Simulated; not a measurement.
# 1T-SbTeI monolayer in a perpendicular field, part 2 of 3

Wanted: the out-of-plane response of the 1T-SbTeI monolayer. A positive field points along +c.

Plane-wave DFT, PBE-D3(BJ), built-in PAW (set soft_1); PAW set soft_1 (the session's first sound run).

So far. Step 2 (Relaxation): The lattice constant a goes from 4.277 to 4.241 Å.

### Step 3. Atoms held, field 0

A sawtooth potential applies the field, turning back in the middle of the vacuum. With the dipole correction the typed value is the field outside the slab. The induced dipole is small, so the SCF threshold is tight.

The cell differs from the one that the last finished run ended in (c 37.227 → 21.746 Å).

Contents of input.yaml:

```yaml
crystal:
  lattice:
    - [4.2407314252, 0.0, 0.0]
    - [-2.1203657126, 3.6725811449, 0.0]
    - [0.0, 0.0, 21.7458159067]
  atoms:
    - { symbol: I, position: [0.6666666667, 0.3333333333, 0.413872721] }
    - { symbol: Sb, position: [0.0, 0.0, 0.5079059861] }
    - { symbol: Te, position: [0.3333333333, 0.6666666667, 0.586127279] }
kpoints:
  mp_grid: { grid: [12, 12, 1] }
  band_path:
    path: [[0, 0, 0], [0.5, 0, 0], [0.33333333, 0.33333333, 0], [0, 0, 0]]
    npoints: 16
hamiltonian:
  xc: pbe
  dispersion: d3bj
  pseudopotentials: { kind: paw, paw: { folder: soft_1 } }
scf:
  occupations: { method: fermi_dirac, width: 0.02585 }
  convergence: { dr2_threshold: 1.0e-10 }
efield:
  axis: 3
  dipole_correction: true
  ramp_position: 0.97
  ramp_width: 0.06
  amplitude: 0
output:
  dos: { projected: true, e_range: [-6, 5] }
  bader: true
  write_potential: true
  write_density: true
  volumetric_format: npy
  elf: true
```

The run is started by

```bash
dft run input.yaml --threads 4 --pin off --max-ram 6144MiB --backend cpu --events-out ev --progress --plain --runs-dir out
```

Numbers of over 12 decimals in the logs are rounded to 6 here.

Output:

```text
[...]
Crystal: 3 atoms, lattice volume = 338.679 Å³
Basis set: ecut = 420 eV, 6583 PW (Γ)
Bands: 29, of which v1, the nominal top of the filled ones, is band 24 counted from 1 (23 counted from 0)
Symmetry: 6 space group operations
[...]
k-points: 19 of 144 (time reversal used)
[...]
SCF iter   1: F=—  HF=-20979.347852 eV  |F-HF|=—  |Δ(HF+E_count)|=         —  Δρ=9.28e-3  dr2=6.73e-1  ethr=1.49e-3  p=-0.000 e·Å  D=-1.52e-7 V/Å  ΔV_dip=0.00 eV  dr2_dipole=2.04e-2  V_vac-E_F(+/−)=4.73/4.73 eV  ⟨swp⟩=1.2  Hψ=3988  notcnv=0
efield: sawtooth ramp at fractional position 0.9700 (set: `efield.ramp_position`, or a place that a band, a saddle search or an elastic batch's reference lends), width 0.0600; the density the first Hamiltonian is built on has a dipole p = -0.000 e·Å; the dipole correction subtracts the counter field D = -1.52e-7 V/Å, which shifts the + side's vacuum level by +0.00 eV against the − side's; the planar-averaged density in the ramp window peaks in size at 2.4e-6 e/Å³
[...]
SCF iter   2: F=—  HF=-20979.249710 eV  |F-HF|=—  |Δ(HF+E_count)|=   9.81e-2  Δρ=4.61e-3  dr2=3.00e-1  ethr=1.40e-3  p=0.072 e·Å  D=3.84e-2 V/Å  ΔV_dip=-0.84 eV  dr2_dipole=6.48e-2  V_vac-E_F(+/−)=4.55/5.38 eV  ⟨swp⟩=3.6  Hψ=1373  notcnv=0  defer=14
[...]
SCF iter  12: F=-20979.220390 eV  HF=-20979.220390 eV  |F-HF|=3.27e-11  |Δ(HF+E_count)|=  8.37e-11  Δρ=8.03e-8  dr2=4.10e-11  ethr=1.00e-12  p=0.039 e·Å  D=2.10e-2 V/Å  ΔV_dip=-0.46 eV  dr2_dipole=1.26e-12  V_vac-E_F(+/−)=4.43/4.88 eV  ⟨swp⟩=10.8  Hψ=2316  notcnv=0
SCF 1 converged in 12 iterations: F = -20979.220390 eV  dr2 = 4.10e-11
[...]
NSCF: frozen V_eff on 49 k-points
efield: sawtooth ramp at fractional position 0.9700 (kept from the solve that this one continues, or follows in the run), width 0.0600; the density the first Hamiltonian is built on has a dipole p = 0.039 e·Å; the dipole correction subtracts the counter field D = 2.10e-2 V/Å, which shifts the + side's vacuum level by -0.46 eV against the − side's; the planar-averaged density in the ramp window peaks in size at 2.3e-6 e/Å³
WARN: The output density's exchange-correlation potential varies sharply where the density is thin. Do not read a vacuum level from v_tot or v_xc, or from such a field of the output density. On a cell that repeats whose density bears no net charge and no dipole along the vacuum's axis use v_es (v_loc + v_h of the components); under efield.dipole_correction with no amplitude use v_es + v_field, which holds any externa [...]
SCF converged after 12 iterations
Free energy (F): -20979.220390 eV
[...]
Internal energy: -20979.220390 eV  (E = F + TS)
E sigma→0 (E₀):  -20979.220390 eV
Fermi energy:    -0.636049 eV
Dipole field:    D = 0.021011 V/Å  (p = 0.039325 e·Å, saw-weighted, corrected)
Work function:   Φ+ = 4.4266 eV   Φ− = 4.8835 eV
Levels:          The Fermi level and band energies are counted from a zero that moves with the ramp; work functions are not
[...]
--- Band table (eV; the first three rows and the last of 19) ---
  k-point 0: bands = [... 20 lower, -2.6809, -2.0768, -2.0768, -1.8099, -0.0280, 0.5307, 0.5307, 3.2631, ... 1 higher]
  k-point 1: bands = [... 20 lower, -2.8420, -2.4307, -2.0613, -1.4563, 0.2112, 0.6096, 0.6443, 3.3601, ... 1 higher]
  k-point 2: bands = [... 20 lower, -3.1733, -2.8817, -2.0966, -1.3502, 0.3018, 0.9099, 1.2095, 3.5535, ... 1 higher]
  k-point 18: bands = [... 20 lower, -4.8712, -3.0213, -2.8824, -1.9696, 1.0992, 1.6096, 1.9571, 5.2529, ... 1 higher]
--- Bader charges: 3 sites ---
  site symbol  charge [e]  shift [e]
     0      I     -0.3635     0.0000
     1     Sb      0.7315     0.0000
     2     Te     -0.3680     0.0000
  estimated error of the sums over rays = 3.1e-4 e
```

Wall time 29 s (4 threads of Intel Xeon Platinum 8259CL at 2.50GHz (Skylake/Cascade Lake), shared host); peak memory 0.8 GiB.

The column dr2 measures how far the density is from self-consistency, as an energy; F and HF (Harris–Foulkes) agree once it is small.

Numbers from this step:

* gap on the k-mesh: 1.266 eV
* dipole along the normal: 0.03933 e·Å
* gap along the path: 1.266 eV
* smallest direct gap along the path: 1.576 eV
* step between the vacuum levels: -0.4569 eV
* ionisation energy, upper face: 5.084 eV
* electron affinity, upper face: 3.819 eV
* ionisation energy, lower face: 5.541 eV
* gap, the smaller of path and mesh: 1.266 eV

Running mean over a fixed 2.8 Å (it still follows the layers) of the planar mean; the ramp of the sawtooth is left out. The electron's electrostatic potential energy less the Fermi level by z:

```
z (Å)  electron's electrostatic potential energy less the Fermi level (eV)
 2.90                                                                 4.88
 3.33                                                                 4.88
 3.77                                                                 4.88
 4.20                                                                 4.88
 4.64                                                                 4.88
 5.07                                                                 4.88
 5.51                                                                 4.87
 5.94                                                                 4.84
 6.38                                                                 4.73
 6.81                                                                 4.31
 7.25                                                                 3.12
 7.68                                                                 1.63
 8.12                                                                0.107
 8.55                                                                -1.11
 8.99                                                                -2.06
 9.42                                                                -3.38
 9.86                                                                -4.34
10.29                                                                -4.66
10.73                                                                -4.69
11.02                                                                -4.77
11.45                                                                -5.14
11.89                                                                -5.32
12.32                                                                -4.58
12.76                                                                -3.04
13.19                                                                -1.53
13.63                                                              -0.0655
14.06                                                                 1.36
14.50                                                                 2.65
14.93                                                                 3.79
15.37                                                                 4.24
15.80                                                                 4.37
16.24                                                                 4.41
16.67                                                                 4.42
17.11                                                                 4.43
17.54                                                                 4.43
17.98                                                                 4.43
18.41                                                                 4.43
18.85                                                                 4.43
```

The density of states has structure finer than the step of the table below, so its rows give means over 0.25 eV, whole bins alone (the curve runs from -6 to 2.6 eV). Peaks (eV: height): -4.760: 9.21, -2.360: 8.61, -2.280: 8.35, -2.200: 6.35, -1.970: 6.02, 1.990: 6.37, 2.220: 11.6.

Density of states against energy, zero at the Fermi level of the run, which the smearing sets inside the gap; means over each step:

```
energy (eV)  density of states (states/eV a cell)
      -5.25                                     0
      -5.00                                  1.54
      -4.75                                  3.09
      -4.50                                  1.54
      -4.25                                  2.10
      -4.00                                  2.41
      -3.75                                  3.65
      -3.50                                  3.17
      -3.25                                  2.39
      -3.00                                  1.93
      -2.75                                  1.41
      -2.50                                  3.70
      -2.25                                  5.48
      -2.00                                  3.84
      -1.75                                  3.53
      -1.50                                  2.50
      -1.25                                  2.70
      -1.00                                  1.65
      -0.75                                  1.61
      -0.50                                     0
      -0.25                                     0
       0.00                                     0
       0.25                                     0
       0.50                               0.00169
       0.75                                 0.231
       1.00                                  1.04
       1.25                                  3.29
       1.50                                  4.13
       1.75                                  2.44
       2.00                                  4.72
       2.25                                  6.68
```

Projected DOS per atom over height of the atomic layer and energy from the Fermi level. Layers: I Sb Te from below.

Ten even steps from '_' (0.00 states/eV) to '@' (2.80 states/eV), each cell a mean:
```
..==::
::@@**
..**--
..**::
__..__
______
______
______
..__..
--..--
==..==
##__++
@@..##
--..::
::::..
==--::
==--::
::--::
::--::
......
______
______
```
Columns: height of the atomic layer (Å) from 9 to 12.7 (not evenly spaced); rows upwards: energy from the Fermi level (eV) from -5.96 to 2.59.

The electronic bands at the labelled points (eV, zero at the Fermi level of the run, which the smearing sets inside the gap):

```
  point  band 21  band 22  band 23  band 24  band 25  band 26  band 27  band 28
      Γ    -2.04    -1.44    -1.44    -1.17     0.61     1.17     1.17     3.90
halfway    -2.88    -2.32    -1.56    -1.07     1.15     1.81     2.21     4.17
      M    -3.39    -2.41    -1.80    -1.76     1.23     2.09     2.12     3.64
halfway    -3.74    -2.32    -2.24    -1.34     1.70     2.10     2.24     4.27
      K    -4.24    -2.39    -2.25    -1.33     1.74     2.25     2.59     5.89
halfway    -2.95    -2.27    -1.97    -0.84     1.34     1.94     2.22     4.40
      Γ    -2.04    -1.44    -1.44    -1.17     0.61     1.17     1.17     3.90
```

ELF in the ca plane at fractional y = 0.000, with atoms of Sb within 0.2 Å of it. It is the smooth field of the valence electrons, not physical close to the nuclei.

Ten even steps from '0' (0.00) to '9' (0.77), each cell a mean:
```
00000000000000000000146310244210000000000000
00000000000000000111135543444321100000000000
00000000000000013555434555555555421000000000
00000000000000146899863334467788753100000000
00000000000001358999984211367888875210000000
00000000000001368999985211367789975210000000
00000000000001257999974222467888864200000000
00000000000000125787643445556676542100000000
00000000000000001233235555554433210000000000
00000000000000000000145421344211000000000000
00000000000000000000146311143210000000000000
```
Columns run along c (16.0 Å, from fractional 0.09 to 0.83 of the cell), rows up along a (4.2 Å). Atoms in or near the plane, at fractional coordinates: Sb at (0.51, 0.00).

Valence density in the ca plane at fractional y = 0.000, with atoms of Sb within 0.2 Å of it. It is the smooth field of the valence electrons, not physical close to the nuclei.

Ten steps, logarithmic in the rise over the least value, from '0' (0 e/Å³) to '9' (13 e/Å³), each cell a mean:
```
00000000000000000000013689742100000000000000
00000000000000000000112466531100000000000000
00000000000000000011111223221110000000000000
00000000000000000112111111111211000000000000
00000000000000000122211101112221100000000000
00000000000000001122221000112221100000000000
00000000000000000122211111112221100000000000
00000000000000000111111122221111000000000000
00000000000000000001112344321110000000000000
00000000000000000000013578632100000000000000
00000000000000000000013799842100000000000000
```
Columns run along c (16.0 Å, from fractional 0.09 to 0.83 of the cell), rows up along a (4.2 Å). Atoms in or near the plane, at fractional coordinates: Sb at (0.51, 0.00).

Electrostatic potential energy in the ca plane at fractional y = 0.000, with atoms of Sb within 0.2 Å of it. With pseudopotentials it is smooth inside the atoms' cores, unlike the true potential.

Ten even steps from '0' (-35 eV) to '9' (4 eV), each cell a mean:
```
99999999999999998500001689999999999999999999
99999999999999998730005899999999999999999999
99999999999999999875567899999999999999999999
99999999999999889988888888999999999999999999
99999999999998888999998888899999999999999999
99999999999998888999998877899999999999999999
99999999999998889999998888899999999999999999
99999999999999999887778889999999999999999999
99999999999999999852136899999999999999999999
99999999999999998610003789999999999999999999
99999999999999998400001689999999999999999999
```
Columns run along c (16.0 Å, from fractional 0.18 to 0.91 of the cell; values clipped at the 3rd and 97th percentile), rows up along a (4.2 Å). Atoms in or near the plane, at fractional coordinates: Sb at (0.51, 0.00).

The gap is 1.27 eV, with the valence edge 5.08 eV and the conduction edge 3.82 eV under the upper vacuum level. Spin-orbit coupling, left out in this run, matters for the bands of elements this heavy.

### Step 4. Single point, field 0.1 V/Å

Changes to input.yaml since step 3:

```diff
@@ -24,8 +24,6 @@
   dipole_correction: true
-  ramp_position: 0.97
-  ramp_width: 0.06
-  amplitude: 0
+  ramp_position: 0.9577
+  ramp_width: 0.0842
+  amplitude: 0.1
 output:
-  dos: { projected: true, e_range: [-6, 5] }
-  bader: true
   write_potential: true
@@ -33,2 +31 @@
   volumetric_format: npy
-  elf: true
```

Output:

```text
[...]
Crystal: 3 atoms, lattice volume = 338.679 Å³
Basis set: ecut = 420 eV, 6583 PW (Γ)
Bands: 29, of which v1, the nominal top of the filled ones, is band 24 counted from 1 (23 counted from 0)
Symmetry: 6 space group operations
[...]
k-points: 19 of 144 (time reversal used)
[...]
k-point 0: bands = [... 20 lower, -2.6782, -2.0732, -2.0732, -1.7964, -0.0249, 0.5373, 0.5373, 3.3886, ... 1 higher]
  k-point 1: bands = [... 20 lower, -2.8388, -2.4274, -2.0583, -1.4477, 0.2174, 0.6146, 0.6511, 3.5083, ... 1 higher]
  k-point 2: bands = [... 20 lower, -3.1694, -2.8769, -2.0944, -1.3441, 0.3089, 0.9168, 1.2165, 3.6880, ... 1 higher]
  k-point 18: bands = [... 20 lower, -4.8669, -3.0236, -2.8756, -1.9665, 1.1070, 1.6193, 1.9664, 5.2836, ... 1 higher]
[key lines of the parts left out:]
SCF converged after 12 iterations
Free energy (F): -20979.226956 eV
Fermi energy:    -0.631287 eV
Dipole field:    D = 0.049144 V/Å  (p = 0.091980 e·Å, saw-weighted, corrected)
```

Wall time 16 s (4 threads); peak memory 0.73 GiB; 60 s of CPU time.

The dipole is 0.0920 e·Å, 0.0527 e·Å from its value without field, and the gap 1.262 eV.

### Step 5. Single point, field -0.1 V/Å

Changes to input.yaml since step 4:

```diff
@@ -26,3 +26,3 @@
   ramp_width: 0.0842
-  amplitude: 0.1
+  amplitude: -0.1
 output:
```

Output:

```text
[...]
Crystal: 3 atoms, lattice volume = 338.679 Å³
Basis set: ecut = 420 eV, 6583 PW (Γ)
Bands: 29, of which v1, the nominal top of the filled ones, is band 24 counted from 1 (23 counted from 0)
Symmetry: 6 space group operations
[...]
k-points: 19 of 144 (time reversal used)
[...]
k-point 0: bands = [... 20 lower, -2.6849, -2.0816, -2.0816, -1.8247, -0.0325, 0.5229, 0.5229, 3.0356, ... 1 higher]
  k-point 1: bands = [... 20 lower, -2.8466, -2.4353, -2.0655, -1.4661, 0.2035, 0.6032, 0.6364, 3.1244, ... 1 higher]
  k-point 2: bands = [... 20 lower, -3.1785, -2.8876, -2.1000, -1.3576, 0.2931, 0.9017, 1.2011, 3.3377, ... 1 higher]
  k-point 18: bands = [... 20 lower, -4.8768, -3.0204, -2.8904, -1.9740, 1.0900, 1.5984, 1.9465, 5.2152, ... 1 higher]
[key lines of the parts left out:]
SCF converged after 12 iterations
Free energy (F): -20979.219092 eV
Fermi energy:    -0.642112 eV
Dipole field:    D = -0.007141 V/Å  (p = -0.013366 e·Å, saw-weighted, corrected)
```

Elapsed: 15 s, on 4 threads; peak memory 0.72 GiB; 57 s of CPU time.

The dipole is -0.0134 e·Å, -0.0527 e·Å from its value without field, and the gap 1.269 eV.

### Step 6. Atoms held, field 0.5 V/Å

Changes to input.yaml since step 5:

```diff
@@ -24,5 +24,5 @@
   dipole_correction: true
-  ramp_position: 0.9577
-  ramp_width: 0.0842
-  amplitude: -0.1
+  ramp_position: 0.8826
+  ramp_width: 0.2344
+  amplitude: 0.5
 output:
```

Output:

```text
[...]
Crystal: 3 atoms, lattice volume = 338.679 Å³
Basis set: ecut = 420 eV, 6583 PW (Γ)
Bands: 29, of which v1, the nominal top of the filled ones, is band 24 counted from 1 (23 counted from 0)
Symmetry: 6 space group operations
[...]
k-points: 19 of 144 (time reversal used)
[...]
k-point 0: bands = [... 20 lower, -2.6790, -2.0682, -2.0682, -1.7530, -0.0243, 0.5539, 0.5539, 2.3778, ... 1 higher]
  k-point 1: bands = [... 20 lower, -2.8370, -2.4233, -2.0561, -1.4237, 0.2308, 0.6231, 0.6680, 2.4593, ... 1 higher]
  k-point 2: bands = [... 20 lower, -3.1646, -2.8669, -2.0954, -1.3295, 0.3235, 0.9346, 1.2323, 2.6850, ... 1 higher]
  k-point 18: bands = [... 20 lower, -4.8607, -3.0429, -2.8580, -1.9641, 1.1269, 1.6464, 1.9923, 5.3181, ... 1 higher]
[key lines of the parts left out:]
SCF converged after 13 iterations
Free energy (F): -20979.305846 eV
Fermi energy:    -0.623151 eV
Dipole field:    D = 0.161619 V/Å  (p = 0.302495 e·Å, saw-weighted, corrected)
```

The job ended after 17 s (4 threads; peak memory 0.74 GiB; 64 s of CPU time).

The dipole is 0.302 e·Å, 0.263 e·Å from its value without field, and the gap 1.247 eV.

### Step 7. Atoms held, field -0.3 V/Å

Changes to input.yaml since step 6:

```diff
@@ -24,6 +24,8 @@
   dipole_correction: true
-  ramp_position: 0.8826
-  ramp_width: 0.2344
-  amplitude: 0.5
+  ramp_position: 0.9544
+  ramp_width: 0.0908
+  amplitude: -0.3
 output:
+  dos: { projected: true, e_range: [-6, 5] }
+  bader: true
   write_potential: true
@@ -31 +33,2 @@
   volumetric_format: npy
+  elf: true
```

Output:

```text
[...]
Crystal: 3 atoms, lattice volume = 338.679 Å³
Basis set: ecut = 420 eV, 6583 PW (Γ)
Bands: 29, of which v1, the nominal top of the filled ones, is band 24 counted from 1 (23 counted from 0)
Symmetry: 6 space group operations
[...]
k-points: 19 of 144 (time reversal used)
[...]
k-point 2: bands = [... 20 lower, -3.1923, -2.9022, -2.1100, -1.3753, 0.2713, 0.8824, 1.1803, 2.7519, ... 1 higher]
  k-point 18: bands = [... 20 lower, -4.8915, -3.0215, -2.9094, -1.9859, 1.0684, 1.5724, 1.9218, 5.1145, ... 1 higher]
--- Bader charges: 3 sites ---
  site symbol  charge [e]  shift [e]
     0      I     -0.3430     0.0000
     1     Sb      0.7369     0.0000
     2     Te     -0.3939     0.0000
  estimated error of the sums over rays = 3.1e-4 e
[key lines of the parts left out:]
SCF converged after 12 iterations
Free energy (F): -20979.232320 eV
Fermi energy:    -0.657508 eV
Dipole field:    D = -0.063561 V/Å  (p = -0.118965 e·Å, saw-weighted, corrected)
```

Run time: 24 s. Hardware: 4 threads; peak memory 0.77 GiB.

The dipole is -0.119 e·Å, -0.158 e·Å from its value without field, and the gap 1.275 eV.

[end of part 2 of 3]

[Logs are printed without paths, hosts, clocks, repeated set-up lines and the standing remarks that a program may print on its own settings, such as how far it seeks lower states.]

[Hosts, paths, dates, database ids (printed as entryN), source tags and the programs' standing remarks are cut or masked in the printed files.]

[Maps of the electrostatic potential energy from the program leave out the sawtooth potential of an applied field or a dipole correction, so their vacuum need not be flat; planar profiles and work functions include it.]

[The density of states shown here was stored with 400 of the rows of the run's finer table, so its peaks can read low, often by over a quarter, or be missed, and its means over a window can be off by a tenth or more.]
